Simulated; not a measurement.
# TiC (model cell, started as NiAs type): heat capacity C_V against temperature, fitted and tested on a withheld row

System: TiC (model cell, started as NiAs type), 2 Ti and 2 C in the cell, space group P6_3/mmc. Cell as run: a = 3.012, b = 3.012, c = 5.341 Å, angles 90.0, 90.0, 120.0°, 4 atoms. From the study “TiC (model cell, started as NiAs type): phonons and vibrational spectra”.

Method: DFT PBEsol, scalar-relativistic, plane waves, PAW. Settings shared by all rows: cutoff 420 eV, 15×15×8 k-mesh, 3×3×2 q-mesh, Methfessel-Paxton occupations, smearing width 0.15 eV. The program's warnings: phonon interpolation lacks quadrupole term. The starting cell was built on a prototype and not taken from a measurement, so the phase need not exist. These are harmonic frequencies at zero temperature: anharmonic shifts, linewidths and thermal expansion are left out.

Harmonic thermodynamic functions per atom, from the density of states. Interpolated from a 3×3×2 q mesh.

Computed values, one withheld:

| temperature (K) | heat capacity C_V (J/mol-atom/K) |
| --- | --- |
| 0 | 0.00 |
| 50 | 0.97 |
| 100 | 5.10 |
| 200 | 13.67 |
| 300 | 18.48 |
| 400 | 20.91 |
| 500 | 22.22 |
| 600 | 23.00 |
| 700 | 23.49 |
| 800 | 23.82 |
| 900 | ? |
| 1000 | 24.21 |

**Question.** What heat capacity C_V should the row at temperature = 900 K hold? Fit a suitable law to the other rows.

**Law.** At high temperature the harmonic heat capacity approaches 3R as C_V = 3R (1 − Θ²/20T²), a straight line in 1/T², with Θ the second-moment Debye temperature. Only rows above 0.85 × 3R are used. In symbols, C_V = c0 + c1 (10⁴/T²), with heat capacity C_V in J/mol-atom/K.

**Fit.** Least squares on 5 rows: the means are 0.0227622 for 10⁴/T² and 23.348 for the value; the sums about the means are Sxx = 5.4166e-4 and Sxy = -0.0358938. So c1 = Sxy/Sxx = -66.2668 and c0 = 23.348 − c1 × 0.0227622 = 24.8564.

| temperature (K) | 10⁴/T² | computed | fit | computed − fit |
| --- | --- | --- | --- | --- |
| 500 | 0.04 | 22.22 | 22.206 | 0.014 |
| 600 | 0.027778 | 23.00 | 23.016 | -0.016 |
| 700 | 0.020408 | 23.49 | 23.504 | -0.014 |
| 800 | 0.015625 | 23.82 | 23.821 | -0.001 |
| 1000 | 0.01 | 24.21 | 24.194 | 0.016 |

The intercept, 24.86, stands against 3R = 24.94 J/(mol K). From the slope, Θ = √(−20 × 10⁴ c1 / c0) = 730 K. The 1/T⁴ term that the line leaves out flattens the slope, so this Θ is somewhat low.

**Prediction.** At temperature = 900 K, 10⁴/T² = 0.012346, so the law predicts 24.038 J/mol-atom/K. The computed value is 24.04 J/mol-atom/K, within one unit of its last digit of the prediction. The row lies between fitted rows, so this is an interpolation. The miss is of the size of the rounding of the printed values.

The run (DFPT phonons, PBEsol, TiC, 4 atoms, k-mesh 15×15×8, cutoff 420 eV, q-mesh 3×3×2) took 9.3 min on 4 threads of Arm Neoverse V2, shared host.

[Hosts, paths, dates, database ids (printed as entryN), source tags and the programs' standing remarks are cut or masked in the printed files.]
